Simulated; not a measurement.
# Si2MoAs4 (MoSi2N4-type monolayer): G0W0 under other settings

A base run on Si2MoAs4 (MoSi2N4-type monolayer), then changed inputs.

Main program and level: unnamed code; G0W0 on PBE, plane waves, PAW; PAW set soft_1.

In doubt: GW ran without a cut-off Coulomb interaction for the vacuum (step 4), so the values of those runs are not to be relied on.

## 1. Set-up

The cell holds 7 atoms: 1 Mo, 4 As and 2 Si. Its edges and angles: a = 3.620 Å, b = 3.620 Å, c = 43.000 Å, α = 90.0°, β = 90.0°, γ = 120.0°. Vacuum lies along c.

The structure was relaxed with PBE. The runs that relaxed it are not among those shown. The Coulomb interaction is cut off across the vacuum.

## 2. The base run: 3×3×1 mesh, 269 empty bands, screening to 39 eV, PAW set soft_1 files

Now the one-shot GW correction: screening in the RPA, then the self-energy of the levels asked for. This step takes PAW set soft_1 files.

Contents of input.yaml:

```yaml
crystal:
  lattice:
    - [3.620359107, 0.0, 0.0]
    - [-1.8101795535, 3.1353229575, 0.0]
    - [0.0, 0.0, 43.0]
  atoms:
    - { symbol: Mo, position: [0.0, 0.0, 0.5] }
    - { symbol: As, position: [0.3333333333, 0.6666666667, 0.5347391276] }
    - { symbol: As, position: [0.3333333333, 0.6666666667, 0.4652608724] }
    - { symbol: Si, position: [0.3333333333, 0.6666666667, 0.5894971082] }
    - { symbol: Si, position: [0.3333333333, 0.6666666667, 0.4105028918] }
    - { symbol: As, position: [0.6666666667, 0.3333333333, 0.615340177] }
    - { symbol: As, position: [0.6666666667, 0.3333333333, 0.384659823] }
  periodic: [true, true, false]
kpoints:
  mp_grid: { grid: [3, 3, 1] }
hamiltonian:
  xc: pbe
  pseudopotentials: { kind: paw, paw: { folder: soft_1 } }
scf:
  occupations: { method: fixed }
gw:
  n_empty_bands: 269
  ecut_chi: 39.0
  qp_bands: [v2, c2]
  qp_kpoints: band_edges
  screening: { model: contour_deformation }
```

On the command line:

```bash
dft run input.yaml --threads 4 --pin off --max-ram 17510MiB --backend cpu --events-out ev --progress --plain --runs-dir out
```

Numbers of over 12 decimals in the logs are rounded to 6 here.

The program printed:

```text
Engine: dft, aarch64-unknown-linux-gnu
Pseudopotentials: kind: paw
Pseudopotential: Mo, paw, valence charge 14, recommended cutoff 420 eV (normal), soft_1/Mo.paw
Pseudopotential: As, paw, valence charge 15, recommended cutoff 420 eV (normal), soft_1/As.paw
Pseudopotential: Si, paw, valence charge 4, recommended cutoff 420 eV (normal), soft_1/Si.paw
Functional definition: PBE
  parameter kappa = 0.804
  parameter beta = 0.066725
  exchange = pbe_x(kappa = kappa, mu = beta*pi^2/3)
  correlation = pbe_c(beta = beta)
Crystal: 7 atoms, lattice volume = 488.093 Å³
Basis set: ecut = 420 eV, 9407 PW (Γ)
Bands: 50, of which v1, the nominal top of the filled ones, is band 41 counted from 1 (40 counted from 0)
Symmetry: 12 space group operations
Space group: P-6m2 (ITA 187), of the structure as read, at distance tolerance 7.9e-5 Å
k-points: 3 of 9 (time reversal used)
Non-local potential: Mo, projectors of the file, l = 0: 3, l = 1: 2, l = 2: 2, l = 3: 1
Non-local potential: As, projectors of the file, l = 0: 2, l = 1: 2, l = 2: 3, l = 3: 1
Non-local potential: Si, projectors of the file, l = 0: 2, l = 1: 2, l = 2: 1
PAW form: soft (Blöchl's): semilocal exchange-correlation on the pseudo side does not see the compensation charge
PAW one-centre angular grid: Mo, 590 points (default); XC on 64 Gauss nodes
PAW one-centre angular grid: As, 590 points (default); XC on 64 Gauss nodes
PAW one-centre angular grid: Si, 110 points (default); XC on 64 Gauss nodes
Initial density: superposition of atomic densities (neutral atoms: chi_scale 0, normalization atom)
Initial wavefunctions: pseudopotential atomic-orbital guess
Functional: x = pbe(κ = 0.804, μ = 0.219515), c = pbe(β = 0.066725)
SCF iter   1: F=—  HF=-25653.335053 eV  |F-HF|=—  |Δ(HF+E_count)|=         —  Δρ=2.91e-2  dr2=5.32e0  ethr=3.10e-3  ⟨swp⟩=7.0  Hψ=633  notcnv=0  defer=17
preconditioner: auto → Resta (q_TF=auto, 2.027 Å⁻¹)  ε∞=2.4  [insulator: Δε(μ)=0.592 eV  Ē_g=8.234 eV  n_scr=56 (ndim 8)  ℏωp=9.8 eV  f_vac=0.679  ε∞_Penn≈2.4  vacuum switching on, ρ_ref=4.9e-3 e/Å³]
SCF iter   2: F=—  HF=-25652.846235 eV  |F-HF|=—  |Δ(HF+E_count)|=   4.89e-1  Δρ=1.95e-2  dr2=5.53e0  ethr=3.10e-3  ⟨swp⟩=3.7  Hψ=390  notcnv=0  defer=18
SCF iter   3: F=—  HF=-25652.417496 eV  |F-HF|=—  |Δ(HF+E_count)|=   4.29e-1  Δρ=1.26e-2  dr2=1.94e0  ethr=3.10e-3  ⟨swp⟩=3.7  Hψ=240  notcnv=0  defer=21
SCF iter   4: F=—  HF=-25652.267057 eV  |F-HF|=—  |Δ(HF+E_count)|=   1.50e-1  Δρ=6.18e-3  dr2=2.86e-1  ethr=2.37e-3  ⟨swp⟩=2.7  Hψ=234  notcnv=0  defer=16
SCF iter   5: F=—  HF=-25652.220538 eV  |F-HF|=—  |Δ(HF+E_count)|=   4.65e-2  Δρ=1.94e-3  dr2=1.79e-2  ethr=3.49e-4  ⟨swp⟩=3.3  Hψ=220  notcnv=0  defer=21
[...]
SCF iter  10: F=-25652.220577 eV  HF=-25652.220577 eV  |F-HF|=3.91e-8  |Δ(HF+E_count)|=   4.75e-7  Δρ=3.03e-6  dr2=2.64e-8  ethr=1.22e-10  ⟨swp⟩=21.3  Hψ=878  notcnv=0
SCF 1 converged in 10 iterations: F = -25652.220577 eV  dr2 = 2.64e-8
[...]
NSCF: frozen V_eff on 3 k-points
G₀W₀ screening: q 1/3
[... further progress lines ...]
NSCF: frozen V_eff on 1 k-points
SCF converged after 10 iterations
Free energy (F): -25652.220577 eV
Harris-Foulkes:  -25652.220577 eV  (|F-HF|=3.91e-8)
Internal energy: -25652.220577 eV  (E = F + TS)
E sigma→0 (E₀):  -25652.220577 eV
Fermi energy:    -4.767280 eV
--- Per-component energies (eV) ---
  E_band       = -2312.240260
  E_kinetic    = 894.314843
  E_local      = -377420.171871  (includes V_loc(G=0)·N_el)
  E_nonlocal   = -1377.335963
  E_hartree    = 188407.085775
  E_xc         = -569.927936
  E_vxc        = -609.161019  (∫ρ·V_xc dr)
  E_paw        = -12290.034359  (= ΣΔE_a)
  E_vpaw       = -614.027313  (= ΣTr[D̂ρ^β])
  E_aug_tail   = 0.000092  (compensation charges beyond the density's cutoff)
  E_ewald      = 176703.848843
  E_smearing   = -0.000000  (= −TS)
  E_closure    = 0.000000  (closes the sum)
  Σ components = -25652.220577   (vs F -25652.220577, Δ=0.00e0)
--- Band table (eV) ---
  k-point 0: bands = [... 37 lower, -5.5553, -5.5139, -5.5139, -5.0500, -2.4975, -2.4955, -2.2212, -2.2212, ... 5 higher]
  k-point 1: bands = [... 37 lower, -6.7294, -6.1171, -6.0122, -5.6544, -3.4478, -3.3083, -3.2364, -2.9726, ... 5 higher]
  k-point 2: bands = [... 37 lower, -6.7534, -6.6854, -6.5625, -4.7673, -4.2250, -3.7954, -2.8979, -2.5056, ... 5 higher]
--- G₀W₀: contour deformation, 7 samples at zero and on the imaginary axis and 1 off it, 9 q-points, 269 empty bands' worth ---
  eigenvalues of the whole cell's RPA ε∞ on this k-mesh (on a slab, of 1 + 4πα/V) = 1.2734, 16.9561, 16.9561; static W/v taken at q = 0 is 0.151719
  gw.qp_kpoints: band_edges: 3 of 3 stored k-points solved, in 1 pass; an edge of the gap read off the rows below is read off those points alone
  `?` marks the rows in doubt; gw_qp.tsv's column doubts and the gw_qp event give each row's grounds
    ik  band        ε_KS         Σx   Σc(E_QP)       V_xc       Z   E_QP_lin       E_QP  E_QP is
     0    40     -5.5139   -17.1080     2.1427   -15.1769  0.6609    -5.3080    -5.3023  root
     0    41     -5.0500   -17.0617     1.1116   -16.4879  0.6663    -4.5332    -4.5121  root
     0    42     -2.4975    -9.4661    -4.5868   -14.5648  0.6559    -1.8717    -1.9856  root ?
     0    43     -2.4955    -9.2051    -4.5920   -14.2978  0.6566    -1.8906    -1.9948  root ?
     1    40     -6.0122   -18.3448     2.1420   -16.6398  0.6567    -5.5919    -5.5751  root
     1    41     -5.6544   -17.3038     1.3513   -16.3994  0.6497    -5.2261    -5.2076  root
     1    42     -3.4478   -11.8780    -3.5762   -15.8210  0.6693    -3.0535    -3.0809  root
     1    43     -3.3083    -8.5647    -3.9406   -12.8051  0.6722    -2.9894    -3.0085  root
     2    40     -6.5625   -15.2316     2.1380   -13.1782  0.6553    -6.4789    -6.4778  root
     2    41     -4.7673   -19.3006     1.1962   -18.7526  0.6579    -4.1481    -4.1190  root
     2    42     -4.2250   -14.9293    -3.7479   -19.3107  0.6469    -3.5168    -3.5914  root ?
     2    43     -3.7954   -12.7071    -3.5920   -16.7369  0.6641    -3.3228    -3.3577  root
```

Elapsed: 54 s, on 4 threads of Arm Neoverse V1, shared host; peak memory 2.6 GiB; 3.3 min of CPU time.

Reading the cycles: dr2 is the Hartree energy of the density residual (eV), the measure of convergence; HF is the Harris–Foulkes estimate of the energy, which meets the free energy F at convergence.

This step gave:

```
bands summed                                 : 310
plane waves in the screening matrix          : 253
q-points in the mesh                         : 9
G0W0 gap on the mesh                         : 0.5277 eV
k of the valence top                         : 0.3333, 0.3333, 0
k of the conduction bottom                   : 0.3333, 0.3333, 0
starting gap on the mesh                     : 0.5423 eV
Z at the valence top                         : 0.6579
Z at the conduction bottom                   : 0.6469
least direct G0W0 gap on the computed points : 0.5277 eV
```

The gap on the mesh goes from 0.54 eV to 0.53 eV, a correction of −0.01 eV. The program marks an edge row as in doubt. Between the two edge states, bare exchange in place of the xc potential would open the gap by 4.93 eV, and correlation takes back 4.94 eV.

## 3. Variant: taller cell

The cell differs from the one that the last finished run ended in (c 43.000 → 55.000 Å).

Contents of input.yaml:

```yaml
crystal:
  lattice:
    - [3.620359107, 0.0, 0.0]
    - [-1.8101795535, 3.1353229575, 0.0]
    - [0.0, 0.0, 55.0]
  atoms:
    - { symbol: Mo, position: [0.0, 0.0, 0.5] }
    - { symbol: As, position: [0.3333333333, 0.6666666667, 0.5271596816] }
    - { symbol: As, position: [0.3333333333, 0.6666666667, 0.4728403184] }
    - { symbol: Si, position: [0.3333333333, 0.6666666667, 0.5699704664] }
    - { symbol: Si, position: [0.3333333333, 0.6666666667, 0.4300295336] }
    - { symbol: As, position: [0.6666666667, 0.3333333333, 0.5901750475] }
    - { symbol: As, position: [0.6666666667, 0.3333333333, 0.4098249525] }
  periodic: [true, true, false]
kpoints:
  mp_grid: { grid: [3, 3, 1] }
hamiltonian:
  xc: pbe
  pseudopotentials: { kind: paw, paw: { folder: soft_1 } }
scf:
  occupations: { method: fixed }
gw:
  n_empty_bands: 345
  ecut_chi: 39.0
  qp_bands: [v2, c2]
  qp_kpoints: band_edges
  screening: { model: contour_deformation }
```

The program printed:

```text
[...]
Crystal: 7 atoms, lattice volume = 624.305 Å³
Basis set: ecut = 420 eV, 12015 PW (Γ)
Bands: 50, of which v1, the nominal top of the filled ones, is band 41 counted from 1 (40 counted from 0)
Symmetry: 12 space group operations
[...]
k-points: 3 of 9 (time reversal used)
[...]
SCF iter   1: F=—  HF=-25653.337327 eV  |F-HF|=—  |Δ(HF+E_count)|=         —  Δρ=2.57e-2  dr2=5.31e0  ethr=3.10e-3  ⟨swp⟩=7.0  Hψ=631  notcnv=0  defer=18
[...]
SCF iter  10: F=-25652.220730 eV  HF=-25652.220730 eV  |F-HF|=3.00e-8  |Δ(HF+E_count)|=   4.10e-7  Δρ=2.35e-6  dr2=2.30e-8  ethr=1.22e-10  ⟨swp⟩=21.7  Hψ=894  notcnv=0
SCF 1 converged in 10 iterations: F = -25652.220730 eV  dr2 = 2.30e-8
[...]
NSCF: frozen V_eff on 3 k-points
G₀W₀ screening: q 1/3
[... further progress lines ...]
[...]
SCF converged after 10 iterations
Free energy (F): -25652.220730 eV
[...]
Internal energy: -25652.220730 eV  (E = F + TS)
E sigma→0 (E₀):  -25652.220730 eV
Fermi energy:    -4.767226 eV
[...]
--- Band table (eV) ---
  k-point 0: bands = [... 37 lower, -5.5553, -5.5138, -5.5138, -5.0499, -2.4975, -2.4955, -2.2211, -2.2211, ... 5 higher]
  k-point 1: bands = [... 37 lower, -6.7293, -6.1171, -6.0121, -5.6544, -3.4477, -3.3083, -3.2363, -2.9725, ... 5 higher]
  k-point 2: bands = [... 37 lower, -6.7534, -6.6853, -6.5624, -4.7672, -4.2249, -3.7953, -2.8978, -2.5055, ... 5 higher]
[...]
bands read: the sum over 386 bands ends inside a degenerate multiplet in 1 slot, whose members it reads at an even weight; the widest, k=0: bands 386 to 387 (counted from 1) at 1/2 each
[...]
0    40     -5.5138   -17.1080     2.1414   -15.1768  0.6608    -5.3093    -5.3036  root
     0    41     -5.0499   -17.0616     1.1094   -16.4879  0.6663    -4.5352    -4.5142  root
     0    42     -2.4975    -9.4660    -4.5885   -14.5648  0.6558    -1.8747    -1.9872  root ?
     0    43     -2.4955    -9.2051    -4.5936   -14.2977  0.6566    -1.8934    -1.9965  root ?
     1    40     -6.0121   -18.3448     2.1404   -16.6398  0.6567    -5.5934    -5.5766  root
     1    41     -5.6544   -17.3038     1.3490   -16.3994  0.6497    -5.2282    -5.2098  root
     1    42     -3.4477   -11.8781    -3.5777   -15.8211  0.6693    -3.0552    -3.0824  root
     1    43     -3.3083    -8.5647    -3.9425   -12.8051  0.6721    -2.9915    -3.0103  root
     2    40     -6.5624   -15.2316     2.1373   -13.1782  0.6552    -6.4796    -6.4785  root
     2    41     -4.7672   -19.3006     1.1942   -18.7526  0.6578    -4.1500    -4.1210  root
     2    42     -4.2249   -14.9293    -3.7504   -19.3107  0.6469    -3.5201    -3.5939  root ?
     2    43     -3.7953   -12.7071    -3.5934   -16.7369  0.6643    -3.3240    -3.3589  root
```

It took 1.7 min on 4 threads; peak memory 3.9 GiB.

The G0W0 gap on the mesh is 0.527 eV.

Against the base:

| setting | base | variant |
| --- | --- | --- |
| empty bands | 269 | 345 |
| cell height (Å) | 43.0 | 55.0 |

```
                                    quantity  variant   base
                    starting gap on the mesh    0.542  0.542
                        G0W0 gap on the mesh    0.527  0.528
least direct G0W0 gap on the computed points    0.527  0.528
                        Z at the valence top    0.658  0.658
                  Z at the conduction bottom    0.647  0.647
```

## 4. Variant: repeated sheets, Coulomb interaction not cut

The cell differs from the one that the last finished run ended in (c 55.000 → 33.900 Å).

Contents of input.yaml:

```yaml
crystal:
  lattice:
    - [3.620359107, 0.0, 0.0]
    - [-1.8101795535, 3.1353229575, 0.0]
    - [0.0, 0.0, 33.9]
  atoms:
    - { symbol: Mo, position: [0.0, 0.0, 0.5] }
    - { symbol: As, position: [0.3333333333, 0.6666666667, 0.5440643802] }
    - { symbol: As, position: [0.3333333333, 0.6666666667, 0.4559356198] }
    - { symbol: Si, position: [0.3333333333, 0.6666666667, 0.6135214057] }
    - { symbol: Si, position: [0.3333333333, 0.6666666667, 0.3864785943] }
    - { symbol: As, position: [0.6666666667, 0.3333333333, 0.6463016994] }
    - { symbol: As, position: [0.6666666667, 0.3333333333, 0.3536983006] }
  periodic: [true, true, true]
kpoints:
  mp_grid: { grid: [3, 3, 1] }
hamiltonian:
  xc: pbe
  pseudopotentials: { kind: paw, paw: { folder: soft_1 } }
scf:
  occupations: { method: fixed }
gw:
  n_empty_bands: 212
  ecut_chi: 39.0
  qp_bands: [v2, c2]
  qp_kpoints: band_edges
  screening: { model: contour_deformation }
```

The program printed:

```text
[...]
Crystal: 7 atoms, lattice volume = 384.799 Å³
Basis set: ecut = 420 eV, 7421 PW (Γ)
Bands: 50, of which v1, the nominal top of the filled ones, is band 41 counted from 1 (40 counted from 0)
Symmetry: 12 space group operations
[...]
k-points: 3 of 9 (time reversal used)
[...]
SCF iter   1: F=—  HF=-25653.320510 eV  |F-HF|=—  |Δ(HF+E_count)|=         —  Δρ=3.27e-2  dr2=5.29e0  ethr=3.10e-3  ⟨swp⟩=5.7  Hψ=537  notcnv=0  defer=16
[...]
SCF iter  10: F=-25652.220518 eV  HF=-25652.220518 eV  |F-HF|=3.45e-9  |Δ(HF+E_count)|=   3.02e-7  Δρ=2.65e-6  dr2=1.94e-8  ethr=1.22e-10  ⟨swp⟩=14.3  Hψ=696  notcnv=0
SCF 1 converged in 10 iterations: F = -25652.220518 eV  dr2 = 1.94e-8
[...]
G₀W₀ screening: q 1/3
[... further progress lines ...]
[...]
SCF converged after 10 iterations
Free energy (F): -25652.220518 eV
[...]
Internal energy: -25652.220518 eV  (E = F + TS)
E sigma→0 (E₀):  -25652.220518 eV
Fermi energy:    0.658805 eV
[...]
--- Band table (eV) ---
  k-point 0: bands = [... 37 lower, -0.1293, -0.0879, -0.0879, 0.3761, 2.9285, 2.9305, 3.2049, 3.2049, ... 5 higher]
  k-point 1: bands = [... 37 lower, -1.3033, -0.6910, -0.5861, -0.2284, 1.9783, 2.1177, 2.1897, 2.4535, ... 5 higher]
  k-point 2: bands = [... 37 lower, -1.3273, -1.2593, -1.1364, 0.6588, 1.2011, 1.6307, 2.5282, 2.9205, ... 5 higher]
[...]
0    40     -0.0879   -17.1504     2.2082   -15.1769  0.6711     0.1408     0.1469  root
     0    41      0.3761   -17.1884     1.2130   -16.4879  0.6767     0.8718     0.8887  root
     0    42      2.9285    -9.4540    -4.5790   -14.5648  0.6660     3.5885     3.4604  root ?
     0    43      2.9305    -9.1861    -4.5874   -14.2977  0.6668     3.5734     3.4547  root ?
     1    40     -0.5861   -18.3957     2.2200   -16.6398  0.6666    -0.1384    -0.1218  root
     1    41     -0.2284   -17.3659     1.4352   -16.3994  0.6596     0.2223     0.2403  root
     1    42      1.9783   -11.7697    -3.5969   -15.8209  0.6798     2.4764     2.4326  root
     1    43      2.1177    -8.5149    -3.9369   -12.8051  0.6829     2.4977     2.4710  root
     2    40     -1.1364   -15.3247     2.2151   -13.1782  0.6652    -1.0685    -1.0678  root
     2    41      0.6588   -19.3550     1.2865   -18.7526  0.6681     1.3155     1.3428  root
     2    42      1.2011   -14.9252    -3.7114   -19.3107  0.6567     1.9572     1.8752  root ?
     2    43      1.6307   -12.5706    -3.6388   -16.7368  0.6744     2.2248     2.1581  root
```

The job ended after 29 s (4 threads; peak memory 1.9 GiB).

Against the base:

```
        setting               base  variant
    empty bands                269      212
cell height (Å)               43.0     33.9
Coulomb cut-off  across the vacuum     none
```

```csv
quantity,variant,base
starting gap on the mesh,0.542,0.542
G0W0 gap on the mesh,0.532,0.528
least direct G0W0 gap on the computed points,0.532,0.528
Z at the valence top,0.668,0.658
Z at the conduction bottom,0.657,0.647
```

## 5. Outcome

```
base                                         : 0.53 eV, 54 s
taller cell                                  : 0.53 eV, 1.7 min
repeated sheets, Coulomb interaction not cut : 0.53 eV, 29 s
```

In words: Taller cell: the gap moves by −0.001 eV. The variant differs from the base in empty bands and cell height together, so the change can't be laid to one of them. Repeated sheets, Coulomb interaction not cut: the gap moves by +0.005 eV; such settings are too crude to quote. The variant differs from the base in empty bands, cell height and Coulomb cut-off together, so the change can't be laid to one of them. All runs here use a coarse mesh and modest cutoffs; they test settings and are not final values. Mesh or cutoff lie under what a gap needs, so these runs test behaviour and cost; their gaps are not to be quoted. The mesh in the plane is coarse for a sheet; gap and any exciton binding can still move on denser ones. The many-body steps are scalar-relativistic: spin-orbit coupling is not in them. The program marks a band-edge row as in doubt, so the gap is less sure than its digits.

[Paths, hosts, dates, memory and timing lines, banners, echoed tables and standing remarks are left out of the program output.]

[Logs are printed without paths, hosts, clocks, repeated set-up lines and the standing remarks that a program may print on its own settings, such as how far it seeks lower states.]

[Runs of the session that timed out or met a known fault of the program may be left out.]

[Cells called generated may have been cut or substituted from an entry of the Crystallography Open Database or the Materials Project.]

[Hosts, paths, dates, database ids (printed as entryN), source tags and the programs' standing remarks are cut or masked in the printed files.]
